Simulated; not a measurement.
The crystal is PtS2 (1T monolayer).

The cell holds 3 atoms: 1 Pt and 2 S. Cell: a = 3.538 Å, b = 3.538 Å, c = 28.100 Å, α = 90.0°, β = 90.0°, γ = 120.0°. Vacuum lies along c.

```xyz
3
Lattice="3.5380 0.0000 0.0000 -1.7690 3.0640 0.0000 0.0000 0.0000 28.1000" Properties=species:S:1:pos:R:3
Pt    0.0000    0.0000   14.0500
S     0.0000    2.0427   15.2649
S     1.7690    1.0213   12.8351
```

The structure was relaxed with PBEsol. The runs that relaxed it are not among those shown. Spin-orbit coupling is left out unless a run names it.

Gaps computed with an electronic-structure code without a self-energy: PBEsol 1.78 eV and r2SCAN 2.05 eV.

Q: Estimate the G0W0@PBEsol gap with 6×6×1 mesh, 590 empty bands, screening to 90 eV, PAW set soft_1 files.

About 3.15 eV: on its mesh the run moves the gap from 2.06 eV by +1.09 eV. Among the scalar-relativistic levels given, r2SCAN is nearest (−1.10 eV). Bands and cutoff are finite, so the gap is not at the basis limit. The miss can reach some tenths of an eV and take either sign; the mesh is an error of its own. The mesh in the plane is coarse for a sheet; gap and any exciton binding can still move on denser ones. The runs have no spin polarisation. For a closed low-spin shell that is the natural state; where a d or f shell is open it is a constraint, and the gap is then not the crystal's own. With d states at the gap, one-shot GW leans hard on its start. The many-body steps are scalar-relativistic: spin-orbit coupling is not in them.

What the underlying runs cost (PtS2, 3 atoms), all on 8 threads of Intel Xeon Platinum 8581C at 2.10GHz (Emerald Rapids), shared host:

| run | level | k-mesh | cutoff | empty bands | screening cutoff | frequencies | wall time |
| --- | --- | --- | --- | --- | --- | --- | --- |
| SCF and bands | PBEsol | 6×6×1 | 420 eV | – | – | – | 1.3 s |
| G0W0 | PBEsol | 6×6×1 | 420 eV | 590 | 90 eV | contour deformation | 67 s |
| SCF and bands | r2SCAN | 9×9×1 | 500 eV | – | – | – | 2.6 s |

[Paths, hosts, dates, memory and timing lines, banners, echoed tables and standing remarks are left out of the program output.]

[Logs are printed without paths, hosts, clocks, repeated set-up lines and the standing remarks that a program may print on its own settings, such as how far it seeks lower states.]

[Runs of the session that timed out or met a known fault of the program may be left out.]

[Cells called generated may have been cut or substituted from an entry of the Crystallography Open Database or the Materials Project.]

[Hosts, paths, dates, database ids (printed as entryN), source tags and the programs' standing remarks are cut or masked in the printed files.]
